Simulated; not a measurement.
# The stack of 1T-MnS2 under 2H-WSe2, shifted by two thirds of the diagonal between two gates, part 4 of 4

How do the bands of the stack of 1T-MnS2 under 2H-WSe2, shifted by two thirds of the diagonal follow a displacement field between two gates?

Plane-wave DFT, r2SCAN-D4, built-in PAW.

So far, gap along the path (eV): step 3 (gated layer, displacement field 0) 0.0949; step 5 (displacement field -1.81 V/nm) 0.221; step 7 (displacement field -3.62 V/nm) 0.374.

### Step 10. Varying the input (continued)

Force by atom:

| atom | x (eV/Å) | y (eV/Å) | z (eV/Å) | size |
| --- | --- | --- | --- | --- |
| S1 | 0.0000 | 0.0000 | 0.0725 | 0.0725 |
| Mn2 | 0.0000 | 0.0000 | 0.0237 | 0.0237 |
| S3 | 0.0000 | 0.0000 | -0.0033 | 0.0033 |
| Se4 | 0.0000 | 0.0000 | 0.0062 | 0.0062 |
| W5 | 0.0000 | 0.0000 | -0.0279 | 0.0279 |
| Se6 | 0.0000 | 0.0000 | -0.0991 | 0.0991 |

| quantity | this run | earlier run | difference |
| --- | --- | --- | --- |
| total moment (μB) | 2.991 | 2.991 | -4.6e-7 |
| potential beyond the upper barrier and gate, less the barrier, from the Fermi level (eV) | 5.630 | 5.629 | 8.6e-5 |

Nothing in the table moves by 0.01 in its unit.

### Step 11. A changed input

Another changed input: it repeats the earlier run at 1.81 V/nm with kpoints.mp_grid.grid from [24, 24, 1] to [12, 12, 1] and kpoints.mp_grid.shift to [0.5, 0.5, 0.0].

input.yaml reads:

```yaml
crystal:
  lattice:
    - [3.3235795213, 0.0, 0.0]
    - [-1.6617897607, 2.878304297, 0.0]
    - [0.0, 0.0, 48.5572291569]
  atoms:
    - { symbol: S, position: [0.6666666667, 0.3333333333, 0.40570684], spin: -0.07 }
    - { symbol: Mn, position: [0.0, 0.0, 0.432895576], spin: 2.96 }
    - { symbol: S, position: [0.3333333333, 0.6666666667, 0.4600966408], spin: -0.07 }
    - { symbol: Se, position: [0.0, 0.0, 0.5260788118] }
    - { symbol: W, position: [0.6666666667, 0.3333333333, 0.5601754123] }
    - { symbol: Se, position: [0.0, 0.0, 0.59429316] }
  periodic: [true, true, false]
  symmetry: { detect: true }
magnetization:
  spin_polarized: true
kpoints:
  mp_grid: { grid: [12, 12, 1], shift: [0.5, 0.5, 0.0] }
  band_path:
    path: [[0, 0, 0], [0.5, 0, 0], [0.33333333, 0.33333333, 0], [0, 0, 0]]
    npoints: 16
hamiltonian:
  xc: r2scan
  dispersion: d4
scf:
  occupations: { method: fermi_dirac, width: 0.02585 }
  convergence: { dr2_threshold: 1.0e-10 }
output:
  forces: true
  eigenvalues: true
  write_potential: true
  write_density: true
  volumetric_format: npy
external_charges:
  - { charge: 0, barrier: 10, axis: 3, height: 31.357, sigma: 0.25 }
  - { charge: -0.009566, axis: 3, height: 32.857, sigma: 0.33 }
  - { charge: 0, barrier: 10, axis: 3, height: 17.2, sigma: 0.25 }
  - { charge: 0.009566, axis: 3, height: 15.7, sigma: 0.33 }
```

Launch:

```console
dft run input.yaml --threads 4 --pin off --max-ram 12288MiB --backend cpu --events-out ev --progress --plain --runs-dir out
```

Numbers of over 12 decimals in the logs are rounded to 6 here.

Log:

```text
Warning: crystal.symmetry: narrowed to the stabiliser of the k-point mesh — unitary ops 6 → 2; excluded 4 operations that carry a point of the 12×12×1 mesh (shift [0.5, 0.5, 0]) off the mesh (the run samples exactly the mesh kpoints.mp_grid names, as under crystal.symmetry.detect: false, and its converged state has the mesh's symmetry, not the crystal's; ε∞, the Born charges and the force constants of a linear response (`dielectric:` by the response, `phonons.method: dfpt`) are averaged over those of the crystal's operations that the state keeps within a tolerance, where `mesh_tensors`, `unaveraged_element` or `gamma_mean_max_change_ev_ang2` stands beside them; [rest of the remark cut]
[...]
Crystal: 6 atoms, lattice volume = 464.512 Å³
Basis set: ecut = 500 eV, 11637 PW (Γ), exchange–correlation on 100×100×1440 points (64 copies of the dense FFT grid, shifted against one another)
Bands: 46, of which v1, the nominal top of the filled ones, is band 37 counted from 1 (36 counted from 0)
Symmetry: 2 space group operations
k-points: 42 of 144 (time reversal used)
[...]
Starting moments: Σ|m| = 3.1 μB on 3 of 6 sites
[...]
SCF iter   1: F=—  HF=-27071.857212 eV  |F-HF|=—  |Δ(HF+E_count)|=         —  Δρ=1.31e-2 (↑1.10e-2 ↓1.31e-2)  dr2=2.76e0  dr2_τ=2.35e-2  dr2_m=2.25e-1  M=2.926 μB ∫|m|=3.253 μB  β_m=1.00  ethr=3.10e-3  ⟨swp⟩=19.1  Hψ=29564  notcnv=0  defer=2
[...]
SCF iter  20: F=-27073.980281 eV  HF=-27073.980281 eV  |F-HF|=1.82e-10  |Δ(HF+E_count)|=  1.67e-10  Δρ=5.31e-8 (↑5.31e-8 ↓2.75e-8)  dr2=2.92e-11  dr2_τ=1.40e-13  dr2_m=1.21e-12  M=2.990 μB ∫|m|=3.453 μB  ethr=1.00e-12  ⟨swp⟩=24.4  Hψ=33516  notcnv=0
[...]
SCF 1 converged in 20 iterations: F = -27073.980281 eV  dr2 = 2.92e-11
[...]
SCF converged after 20 iterations
Magnetization: 2.9905 μB (37.9952 up, 35.0048 down)
Absolute magnetization: 3.4535 μB (∫|ρ↑−ρ↓|, with the PAW one-centre terms)
[...]
Per-site moments (μB) at R_I (Å): [(-0.070235, 0.960781), (2.964749, 0.960781), (-0.072822, 0.960921), (-0.00243697, 1.045441), (-0.00379707, 1.045441), (-0.00039807, 1.045717)]
Free energy (F): -27073.980281 eV
[...]
Internal energy: -27073.979164 eV  (E = F + TS)
E sigma→0 (E₀):  -27073.979722 eV
Entropy (-TS):   -0.001117 eV (-0.186 meV/atom)
Fermi energy:    -5.189426 eV
[...]
--- Forces (eV/Å), atoms and charges each counted from 1 ---
  atom   1  S      0.00124839    -0.00072076     0.07211809
  atom   2  Mn    -0.00018922     0.00010925     0.02417311
  atom   3  S     -0.00103258     0.00059616    -0.00299404
  atom   4  Se     0.00000208    -0.00000120     0.00839411
  atom   5  W     -0.00001511     0.00000873    -0.02926461
  atom   6  Se    -0.00001361     0.00000786    -0.10026927
  external charge   1     0.00000000     0.00000000     0.12178492
  external charge   2     0.00000000     0.00000000    -0.00086651
  external charge   3     0.00000000     0.00000000    -0.09396513
  external charge   4     0.00000000     0.00000000     0.00086462
  max |Σ_I F_I| component, the external charges' with the atoms': 2.47e-5 eV/Å
--- Band table (eV; the first three rows and the last of 84) ---
  k-point 0 ↑: bands = [... 33 lower, -6.7432, -6.3355, -5.8842, -5.6999, -5.2577, -3.8253, -3.6071, -2.2721, ... 5 higher]
  k-point 1 ↑: bands = [... 33 lower, -6.8192, -6.5286, -6.1880, -5.9400, -5.4945, -4.4248, -3.7853, -2.6587, ... 5 higher]
  k-point 2 ↑: bands = [... 33 lower, -7.1293, -6.8382, -6.5016, -6.3001, -5.9506, -4.7907, -3.9013, -2.9185, ... 5 higher]
  k-point 41 ↓: bands = [... 33 lower, -6.3372, -6.2343, -5.1720, -4.0368, -3.6643, -2.7434, -2.4735, -2.4626, ... 5 higher]
```

Elapsed: 2.6 min, on 4 threads of Intel Xeon 6975P-C (Granite Rapids), shared host; peak memory 2.8 GiB.

| quantity | this run | earlier run | difference |
| --- | --- | --- | --- |
| total moment (μB) | 2.990 | 2.991 | -3.2e-4 |
| potential beyond the upper barrier and gate, less the barrier, from the Fermi level (eV) | 5.636 | 5.629 | 0.0062 |

Nothing in the table moves by 0.01 in its unit. The run took 20 SCF cycles against 21.

The change did no harm here.

### Step 12. Results

```json
{"gap with uncharged gates": "0.0949 eV", "electrostatic distance between the gates": "6.56 Å", "geometric distance between the gates": "17.2 Å", "gap at 5.43 V/nm": "none"}
```

In words: The gap of 0.09 eV is closed at 5.4 V/nm. The layers screen the field: the voltage is that of a vacuum gap 10.6 Å narrower than the real distance. The gates are charged sheets behind model barriers, not atoms. Gaps are the smaller of those on the path and on the mesh; band edges between these points would make them smaller still. The magnetic order is the one reached from the typed start; other orders were not compared. Spin-orbit coupling is left out, which matters for the bands of elements this heavy.

[Logs are printed without paths, hosts, clocks, repeated set-up lines and the standing remarks that a program may print on its own settings, such as how far it seeks lower states.]

[Hosts, paths, dates, database ids (printed as entryN), source tags and the programs' standing remarks are cut or masked in the printed files.]

[Maps of the electrostatic potential energy from the program leave out the sawtooth potential of an applied field or a dipole correction, so their vacuum need not be flat; planar profiles and work functions include it.]
